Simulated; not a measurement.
**The 1T-HfS2 monolayer under a gate**

How does the 1T-HfS2 monolayer take up charge from its gate?

Method: plane-wave DFT, PBE-D3(BJ), built-in PAW.

## (1) The starting structure

The cell holds 3 atoms: 2 S and 1 Hf. Its edges and angles: a = 3.640 Å, b = 3.640 Å, c = 37.412 Å, α = 90.0°, β = 90.0°, γ = 120.0°. Vacuum lies along c.

## (2) Relaxing the slab

The starting cell is a guess, so the in-plane lattice and the atoms are relaxed first, with the slab cut off from its images along the normal.

input.yaml

```yaml
crystal:
  lattice:
    - [3.64, 0.0, 0.0]
    - [-1.82, 3.1523324698, 0.0]
    - [0.0, 0.0, 37.4121591923]
  atoms:
    - { symbol: S, position: [0.6666666667, 0.3333333333, 0.4570706521] }
    - { symbol: Hf, position: [0.0, 0.0, 0.5] }
    - { symbol: S, position: [0.3333333333, 0.6666666667, 0.5429293479] }
  periodic: [true, true, false]
kpoints:
  mp_grid: { grid: [12, 12, 1] }
hamiltonian:
  xc: pbe
  dispersion: d3bj
scf:
  occupations: { method: fermi_dirac, width: 0.05 }
  convergence: { dr2_threshold: 1.0e-09 }
relax:
  f_tol: 0.004
  max_steps: 90
  cell: {}
output:
  write_potential: true
  write_density: true
  volumetric_format: npy
```

The run is started by

```sh
$ dft run input.yaml --threads 4 --pin off --max-ram 8192MiB --backend cpu --events-out ev --progress --plain --runs-dir out
```

Numbers of over 12 decimals in the logs are rounded to 6 here.

What it wrote:

```text
Warning: relax.cell: scf.convergence.dr2_threshold = 1e-9 eV is looser than the 1.71859545474e-10 eV advised for a relaxation that steers and ends on the stress (1e-10 eV for each atom of the cell: 3, times the square of relax.cell.stress_2d_tol = 0.05 N/m over 13.2 Å (the atoms' height at the walk's start and 5 Å past either face), 3.784e-2 GPa, over a crystal's default 0.05). What an SCF threshold leaves in a stress goes as its square root, and in the free energy as the threshold itself, and one threshold admits the most on a small cell: [figures from the program's tests cut] Set scf.convergence.dr2_threshold to 1.71859545474e-10 eV or tighter. [rest of the remark cut]
Engine: dft, x86_64-unknown-linux-gnu
Pseudopotentials: kind: paw
Pseudopotential: S, paw, valence charge 6, recommended cutoff 420 eV (normal), S.paw
Pseudopotential: Hf, paw, valence charge 26, recommended cutoff 420 eV (normal), Hf.paw
Functional definition: PBE
  parameter kappa = 0.804
  parameter beta = 0.066725
  exchange = pbe_x(kappa = kappa, mu = beta*pi^2/3)
  correlation = pbe_c(beta = beta)
Crystal: 3 atoms, lattice volume = 429.285 Å³
Basis set: ecut = 420 eV, 8285 PW (Γ), exchange–correlation on 50×50×512 points (8 copies of the dense FFT grid, shifted against one another)
Bands: 23, of which v1, the nominal top of the filled ones, is band 19 counted from 1 (18 counted from 0)
Symmetry: 12 space group operations
Space group: P-3m1 (ITA 164), of the structure as read, at distance tolerance 7.5e-5 Å
k-points: 19 of 144
Non-local potential: S, projectors of the file, l = 0: 2, l = 1: 2, l = 2: 2
Non-local potential: Hf, projectors of the file, l = 0: 3, l = 1: 2, l = 2: 2, l = 3: 3
PAW form: soft (Blöchl's): semilocal exchange-correlation on the pseudo side does not see the compensation charge
PAW one-centre angular grid: S, 110 points (default); XC on 64 Gauss nodes
PAW one-centre angular grid: Hf, 590 points (default); XC on 64 Gauss nodes
Initial density: superposition of atomic densities (neutral atoms: chi_scale 0, normalization atom), corrected by the library's trained network
Initial wavefunctions: pseudopotential atomic-orbital guess
Functional: x = pbe(κ = 0.804, μ = 0.219515), c = pbe(β = 0.066725)
SCF iter   1: F=—  HF=-17530.590212 eV  |F-HF|=—  |Δ(HF+E_count)|=         —  Δρ=6.09e-4  dr2=3.20e-3  ethr=1.77e-3  ⟨swp⟩=12.8  Hψ=3061  notcnv=0
preconditioner: auto → Resta (q_TF=auto, 1.821 Å⁻¹)  ε∞=1.7  [insulator: Δε(μ)=0.826 eV  Ē_g=11.504 eV  σ=0.050 eV  W_gap=1.00  n_scr=20 (ndim 8)  ℏωp=9.8 eV  f_vac=0.816  D(μ)=0.00/eV (n_scr^D=0)  ε∞_Penn≈1.7  vacuum switching on, ρ_ref=9.6e-3 e/Å³]
SCF iter   2: F=—  HF=-17530.592023 eV  |F-HF|=—  |Δ(HF+E_count)|=   1.81e-3  Δρ=4.07e-4  dr2=9.61e-4  ethr=8.43e-6  ⟨swp⟩=3.6  Hψ=1393  notcnv=0
SCF iter   3: F=—  HF=-17530.592334 eV  |F-HF|=—  |Δ(HF+E_count)|=   3.11e-4  Δρ=2.01e-4  dr2=3.98e-4  ethr=2.53e-6  ⟨swp⟩=3.5  Hψ=838  notcnv=0
SCF iter   4: F=—  HF=-17530.592561 eV  |F-HF|=—  |Δ(HF+E_count)|=   2.27e-4  Δρ=6.67e-5  dr2=1.58e-5  ethr=1.05e-6  ⟨swp⟩=2.8  Hψ=705  notcnv=0
SCF iter   5: F=—  HF=-17530.592756 eV  |F-HF|=—  |Δ(HF+E_count)|=   1.94e-4  Δρ=1.44e-5  dr2=8.38e-7  ethr=4.16e-8  ⟨swp⟩=3.5  Hψ=1037  notcnv=0
SCF iter   6: F=—  HF=-17530.592846 eV  |F-HF|=—  |Δ(HF+E_count)|=   9.05e-5  Δρ=3.78e-6  dr2=5.25e-8  ethr=2.21e-9  ⟨swp⟩=3.1  Hψ=904  notcnv=0
SCF iter   7: F=—  HF=-17530.592846 eV  |F-HF|=—  |Δ(HF+E_count)|=   1.26e-7  Δρ=8.91e-7  dr2=2.87e-9  ethr=1.38e-10  ⟨swp⟩=3.1  Hψ=1062  notcnv=0
SCF iter   8: F=—  HF=-17530.592846 eV  |F-HF|=—  |Δ(HF+E_count)|=   1.67e-8  Δρ=5.51e-7  dr2=1.05e-9  ethr=2.63e-12  ⟨swp⟩=12.1  Hψ=3877  notcnv=0
SCF iter   9: F=-17530.592846 eV  HF=-17530.592846 eV  |F-HF|=2.18e-10  |Δ(HF+E_count)|=   6.23e-9  Δρ=9.68e-8  dr2=3.30e-11  ethr=2.63e-12  ⟨swp⟩=9.8  Hψ=2909  notcnv=0
SCF 1 converged in 9 iterations: F = -17530.592846 eV  dr2 = 3.30e-11
  greatest PAW one-centre occupation: 0.999 electrons in one spin orbital (limit 2), on the Hf atom at site 1 (counted from 0), in its partial waves of l = 0
relax step   1: F+E_penalty+E_count = -17530.59284614 eV  Δ(F+E_penalty+E_count) = +0.000e0 eV  max|allowed force component| = 1.748e0 eV/Å  Δτ_max = 0.0000 Å  P = -3.972 N/m  Ω = 429.285 Å³  fix = [c, alpha, beta]  reactions: c +0.000 N/m  (9 SCF iters, accepted)
Crystal: 3 atoms, lattice volume = 426.269 Å³
Basis set: ecut = 420 eV, 8201 PW (Γ), exchange–correlation on 50×50×512 points (8 copies of the dense FFT grid, shifted against one another)
Initial density: handed on by an earlier stage of this run
Initial wavefunctions: those handed on with the density
iter 1 solved again at ethr=7.19e-4 eV; its pass at ethr=3.10e-3 eV (dr2=2.73e-1 eV) is discarded
SCF iter   1: F=—  HF=-17530.940028 eV  |F-HF|=—  |Δ(HF+E_count)|=         —  Δρ=4.58e-3  dr2=3.33e-1  ethr=7.19e-4  ⟨swp⟩=2.0  Hψ=3782  notcnv=0
eigensolver tolerance schedule calibrated: the retry pair's looser diagonalisation under-reported the residual by θ = 0.18 (0.29/decade); ethr = c·dr2/N_el runs at the constant in force after the calibration composes with the one it found (an armed cap, an earlier calibration), c = 1.2e-2
preconditioner: auto → Resta (q_TF=auto, 1.824 Å⁻¹)  ε∞=1.7  [insulator: Δε(μ)=1.233 eV  Ē_g=11.744 eV  σ=0.050 eV  W_gap=1.00  n_scr=20 (ndim 8)  ℏωp=9.9 eV  f_vac=0.827  D(μ)=0.00/eV (n_scr^D=0)  ε∞_Penn≈1.7  vacuum switching on, ρ_ref=1.0e-2 e/Å³]
SCF iter   2: F=—  HF=-17530.883732 eV  |F-HF|=—  |Δ(HF+E_count)|=   5.63e-2  Δρ=2.63e-3  dr2=8.11e-2  ethr=1.08e-4  ⟨swp⟩=5.3  Hψ=1434  notcnv=0
SCF iter   3: F=—  HF=-17530.865194 eV  |F-HF|=—  |Δ(HF+E_count)|=   1.85e-2  Δρ=9.43e-4  dr2=3.85e-3  ethr=2.62e-5  ⟨swp⟩=3.6  Hψ=1157  notcnv=0
SCF iter   4: F=—  HF=-17530.864427 eV  |F-HF|=—  |Δ(HF+E_count)|=   7.66e-4  Δρ=2.93e-4  dr2=2.99e-4  ethr=1.25e-6  ⟨swp⟩=3.9  Hψ=1184  notcnv=0
SCF iter   5: F=—  HF=-17530.864359 eV  |F-HF|=—  |Δ(HF+E_count)|=   6.79e-5  Δρ=9.58e-5  dr2=2.88e-5  ethr=9.66e-8  ⟨swp⟩=3.3  Hψ=1036  notcnv=0
SCF iter   6: F=—  HF=-17530.864443 eV  |F-HF|=—  |Δ(HF+E_count)|=   8.32e-5  Δρ=2.31e-5  dr2=1.80e-6  ethr=9.31e-9  ⟨swp⟩=3.3  Hψ=1078  notcnv=0
SCF iter   7: F=—  HF=-17530.864443 eV  |F-HF|=—  |Δ(HF+E_count)|=   7.78e-7  Δρ=3.07e-6  dr2=2.91e-8  ethr=5.82e-10  ⟨swp⟩=3.3  Hψ=1013  notcnv=0
SCF iter   8: F=—  HF=-17530.864443 eV  |F-HF|=—  |Δ(HF+E_count)|=   4.10e-8  Δρ=7.81e-7  dr2=2.40e-9  ethr=9.40e-12  ⟨swp⟩=3.5  Hψ=1153  notcnv=0
SCF iter   9: F=-17530.864443 eV  HF=-17530.864443 eV  |F-HF|=4.73e-11  |Δ(HF+E_count)|=   1.11e-9  Δρ=8.79e-8  dr2=2.22e-11  ethr=1.00e-12  ⟨swp⟩=11.6  Hψ=3632  notcnv=0
SCF 2 converged in 9 iterations: F = -17530.864443 eV  dr2 = 2.22e-11
relax step   2: F+E_penalty+E_count = -17530.86444347 eV  Δ(F+E_penalty+E_count) = -2.716e-1 eV  max|allowed force component| = 4.929e-1 eV/Å  Δτ_max = 0.1950 Å  P = +0.926 N/m  Ω = 426.269 Å³  energy of the carried Pulay correction = +5.897e-5 eV  fix = [c, alpha, beta]  reactions: c +0.000 N/m  (9 SCF iters, accepted)
Crystal: 3 atoms, lattice volume = 426.021 Å³
Basis set: ecut = 420 eV, 8189 PW (Γ), exchange–correlation on 50×50×512 points (8 copies of the dense FFT grid, shifted against one another)
iter 1 solved again at ethr=4.51e-5 eV; its pass at ethr=3.10e-3 eV (dr2=1.71e-2 eV) is discarded
SCF iter   1: F=—  HF=-17530.887863 eV  |F-HF|=—  |Δ(HF+E_count)|=         —  Δρ=1.05e-3  dr2=1.74e-2  ethr=4.51e-5  ⟨swp⟩=2.7  Hψ=3076  notcnv=0
preconditioner: auto → Resta (q_TF=auto, 1.824 Å⁻¹)  ε∞=1.7  [insulator: Δε(μ)=1.263 eV  Ē_g=11.694 eV  σ=0.050 eV  W_gap=1.00  n_scr=20 (ndim 8)  ℏωp=9.9 eV  f_vac=0.822  D(μ)=0.00/eV (n_scr^D=0)  ε∞_Penn≈1.7  vacuum switching on, ρ_ref=9.9e-3 e/Å³]
SCF iter   2: F=—  HF=-17530.885138 eV  |F-HF|=—  |Δ(HF+E_count)|=   2.72e-3  Δρ=6.38e-4  dr2=5.27e-3  ethr=4.51e-5  ⟨swp⟩=3.0  Hψ=799  notcnv=0
SCF iter   3: F=—  HF=-17530.883985 eV  |F-HF|=—  |Δ(HF+E_count)|=   1.15e-3  Δρ=2.27e-4  dr2=2.40e-4  ethr=1.39e-5  ⟨swp⟩=3.1  Hψ=838  notcnv=0
SCF iter   4: F=—  HF=-17530.883941 eV  |F-HF|=—  |Δ(HF+E_count)|=   4.42e-5  Δρ=7.22e-5  dr2=2.04e-5  ethr=6.32e-7  ⟨swp⟩=3.3  Hψ=992  notcnv=0
SCF iter   5: F=—  HF=-17530.884036 eV  |F-HF|=—  |Δ(HF+E_count)|=   9.51e-5  Δρ=2.68e-5  dr2=2.06e-6  ethr=5.38e-8  ⟨swp⟩=2.8  Hψ=999  notcnv=0
SCF iter   6: F=—  HF=-17530.884130 eV  |F-HF|=—  |Δ(HF+E_count)|=   9.38e-5  Δρ=4.87e-6  dr2=8.24e-8  ethr=5.41e-9  ⟨swp⟩=3.4  Hψ=1086  notcnv=0
SCF iter   7: F=—  HF=-17530.884130 eV  |F-HF|=—  |Δ(HF+E_count)|=   2.46e-8  Δρ=1.05e-6  dr2=4.55e-9  ethr=2.17e-10  ⟨swp⟩=2.9  Hψ=984  notcnv=0
SCF iter   8: F=-17530.884130 eV  HF=-17530.884130 eV  |F-HF|=5.82e-10  |Δ(HF+E_count)|=   3.87e-9  Δρ=3.35e-7  dr2=5.30e-10  ethr=2.63e-12  ⟨swp⟩=12.4  Hψ=3843  notcnv=0
SCF 3 converged in 8 iterations: F = -17530.884130 eV  dr2 = 5.30e-10
relax step   3: F+E_penalty+E_count = -17530.88412969 eV  Δ(F+E_penalty+E_count) = -1.969e-2 eV  max|allowed force component| = 4.315e-2 eV/Å  Δτ_max = 0.0444 Å  P = -0.324 N/m  Ω = 426.021 Å³  energy of the carried Pulay correction = +6.384e-5 eV  fix = [c, alpha, beta]  reactions: c -0.000 N/m  (8 SCF iters, accepted)
[...]
relax step   4: F+E_penalty+E_count = -17530.88464467 eV  Δ(F+E_penalty+E_count) = -5.150e-4 eV  max|allowed force component| = 2.379e-3 eV/Å  Δτ_max = 0.0008 Å  P = -0.080 N/m  Ω = 424.687 Å³  energy of the carried Pulay correction = +9.006e-5 eV  fix = [c, alpha, beta]  reactions: c -0.000 N/m  (7 SCF iters, accepted)
[...]
relax step   5: F+E_penalty+E_count = -17530.88469780 eV  Δ(F+E_penalty+E_count) = -5.312e-5 eV  max|allowed force component| = 9.885e-4 eV/Å  Δτ_max = 0.0009 Å  P = -0.000 N/m  Ω = 424.058 Å³  energy of the carried Pulay correction = +1.025e-4 eV  fix = [c, alpha, beta]  reactions: c -0.000 N/m  (6 SCF iters, accepted)
Initial wavefunctions: pseudopotential atomic-orbital guess (no wavefunctions were taken with the density)
iter 1 solved again at ethr=5.12e-8 eV; its pass at ethr=3.10e-3 eV (dr2=1.95e-5 eV) is discarded
SCF iter   1: F=—  HF=-17530.884397 eV  |F-HF|=—  |Δ(HF+E_count)|=         —  Δρ=4.38e-6  dr2=1.39e-8  ethr=5.12e-8  ⟨swp⟩=6.7  Hψ=5639  notcnv=0
SCF iter   2: F=—  HF=-17530.884587 eV  |F-HF|=—  |Δ(HF+E_count)|=   1.90e-4  Δρ=2.88e-6  dr2=1.48e-8  ethr=3.67e-11  ⟨swp⟩=5.1  Hψ=1591  notcnv=0
SCF iter   3: F=—  HF=-17530.884587 eV  |F-HF|=—  |Δ(HF+E_count)|=   2.12e-9  Δρ=1.43e-6  dr2=2.24e-9  ethr=3.67e-11  ⟨swp⟩=2.3  Hψ=805  notcnv=0
SCF iter   4: F=—  HF=-17530.884587 eV  |F-HF|=—  |Δ(HF+E_count)|=   2.47e-9  Δρ=5.75e-7  dr2=1.93e-9  ethr=2.63e-12  ⟨swp⟩=18.2  Hψ=4275  notcnv=0
SCF iter   5: F=-17530.884587 eV  HF=-17530.884587 eV  |F-HF|=5.42e-10  |Δ(HF+E_count)|=  2.22e-10  Δρ=1.76e-7  dr2=3.30e-11  ethr=2.63e-12  ⟨swp⟩=7.6  Hψ=3031  notcnv=0
SCF 6 converged in 5 iterations: F = -17530.884587 eV  dr2 = 3.30e-11
relax step   6: F+E_penalty+E_count = -17530.88458685 eV  Δ(F+E_penalty+E_count) = +1.109e-4 eV  max|allowed force component| = 1.045e-3 eV/Å  Δτ_max = 0.0000 Å  P = +0.001 N/m  Ω = 424.058 Å³  fix = [c, alpha, beta]  reactions: c +0.000 N/m  stress off target by 1.28e-3 N/m on what of the cell is left free  SCF on the basis re-selected at this cell (its energy is not comparable with the rows above)  (5 SCF iters)
basis re-selected at this cell: Δ(F+E_penalty+E_count) = +1.109e-4 eV, ΔP = +0.001 N/m vs the last step (what re-selecting the basis moved, of the pressure what is left beyond the Pulay correction that the steps carried, after the strain that the cell walked since its last selection, with what the two solves' SCF thresholds leave and, on support functions, any second-order correction that the steps lacked; it is no m [...]
WARN: The output density's exchange-correlation potential varies sharply where the density is thin. Do not read a vacuum level from v_tot or v_xc, or from such a field of the output density. On a cell that repeats whose density bears no net charge and no dipole along the vacuum's axis use v_es (v_loc + v_h of the components); under efield.dipole_correction with no amplitude use v_es + v_field, which holds any externa [...]
SCF converged after 5 iterations
Free energy (F): -17530.884587 eV
Harris-Foulkes:  -17530.884587 eV  (|F-HF|=5.42e-10)
Internal energy: -17530.884586 eV  (E = F + TS)
E sigma→0 (E₀):  -17530.884587 eV
Entropy (-TS):   -0.000000 eV (-0.000 meV/atom)
Fermi energy:    -5.755708 eV
--- Per-component energies (eV) ---
  E_band       = -789.522792
  E_kinetic    = 634.100735
  E_local      = -101476.021607  (includes V_loc(G=0)·N_el)
  E_nonlocal   = -1186.862200
  E_hartree    = 50132.332896
  E_xc         = -493.947972
  E_vxc        = -440.554869  (∫ρ·V_xc dr)
  E_paw        = -8127.416212  (= ΣΔE_a)
  E_vpaw       = 1415.148938  (= ΣTr[D̂ρ^β])
  E_aug_tail   = 0.000002  (compensation charges beyond the density's cutoff)
  E_ewald      = 42987.615063
  E_disp       = -0.685292  (pairwise vdW)
  E_smearing   = -0.000000  (= −TS)
  E_closure    = -0.000000  (closes the sum)
  Σ components = -17530.884587   (vs F -17530.884587, Δ=0.00e0)
--- Forces (eV/Å), atoms counted from 1 ---
  atom   1  S      0.00000000    -0.00000000    -0.00104461
  atom   2  Hf     0.00000000    -0.00000000     0.00000000
  atom   3  S      0.00000000     0.00000000     0.00104461
  max |Σ_I F_I| component: 2.17e-19 eV/Å
--- 2D stress c σ (N/m, compression-positive) ---
        0.001276      -0.000000      -0.000000
       -0.000000       0.001276      -0.000000
       -0.000000      -0.000000       0.000000
  P = ½ c Tr σ = 0.0013 N/m
--- Band table (eV; the first three rows and the last of 19) ---
  k-point 0: bands = [... 15 lower, -8.9555, -7.2646, -6.3363, -6.3363, -4.2792, -4.2792, -3.5751, -1.0284]
  k-point 1: bands = [... 15 lower, -8.9131, -7.0920, -6.8523, -6.5393, -4.2556, -4.0247, -3.4172, -1.1009]
  k-point 2: bands = [... 15 lower, -8.8102, -7.8613, -6.9239, -6.8613, -4.4230, -3.5027, -3.0509, -1.4551]
  k-point 18: bands = [... 15 lower, -9.8013, -8.2388, -8.2388, -8.1573, -3.5145, -2.7231, -2.7231, -0.3979]
  the weakly bound empty levels are not read free of the cell's end (no_gap_told)
--- Relaxed structure (5 steps of the walk, 5 accepted, 1 SCFs on fresh bases) ---
  F+E_penalty+E_count = -17530.88458685 eV   max|allowed force component| = 1.045e-3 eV/Å   (the final SCF, on the basis selected at the relaxed cell)
  cell:  # Å, volume = 424.0583 Å³
    - [3.617771, 0.0, 0]
    - [-1.808886, 3.133082, 0]
    - [0, 0, 37.4121591923]
  atoms:
    - { symbol: S, position: [0.666667, 0.333333, 0.461094] }
    - { symbol: Hf, position: [0, 0, 0.5] }
    - { symbol: S, position: [0.333333, 0.666667, 0.538906] }
```

Wall time 54 s (4 threads of AMD EPYC (Zen 3), shared host); peak memory 0.82 GiB; 2.7 min of CPU time.

The steps of the relaxation:

```csv
step,energy less that of the first step (eV),largest force component (eV/Å),volume (Å³)
1,0.0000,1.7485,429.29
2,-0.2716,0.4929,426.27
3,-0.2913,0.0432,426.02
4,-0.2918,0.0024,424.69
5,-0.2919,0.0010,424.06
6*,-0.2917,0.0010,424.06
```

Relaxation steps marked * repeat the geometry before them on a plane-wave basis chosen anew for their cell, so energy and pressure can jump there.

The run keeps the 12 symmetry operations that it works with, so distortions that break them were not tested.

```csv
cell as run,before,after,change
a (Å),3.640,3.618,-0.6 %
b (Å),3.640,3.618,-0.6 %
```

The atoms that moved most (Å, along periodic axes as changes of fractional coordinates times the final cell, across vacuum about the mean position):

```csv
atom,dx,dy,dz,length
S3,0.000,0.000,-0.151,0.151
S1,0.000,0.000,0.151,0.151
```

Final coordinates:

```xyz
3
Lattice="3.6178 0.0000 0.0000 -1.8089 3.1331 0.0000 0.0000 0.0000 37.4122" Properties=species:S:1:pos:R:3
S     1.8089    1.0444   17.2505
Hf    0.0000    0.0000   18.7061
S     0.0000    2.0887   20.1616
```

The lattice constant a goes from 3.640 to 3.618 Å.

(Continued in part 2 of 3.)

[Logs are printed without paths, hosts, clocks, repeated set-up lines and the standing remarks that a program may print on its own settings, such as how far it seeks lower states.]

[Hosts, paths, dates, database ids (printed as entryN), source tags and the programs' standing remarks are cut or masked in the printed files.]

[Maps of the electrostatic potential energy from the program leave out the sawtooth potential of an applied field or a dipole correction, so their vacuum need not be flat; planar profiles and work functions include it.]
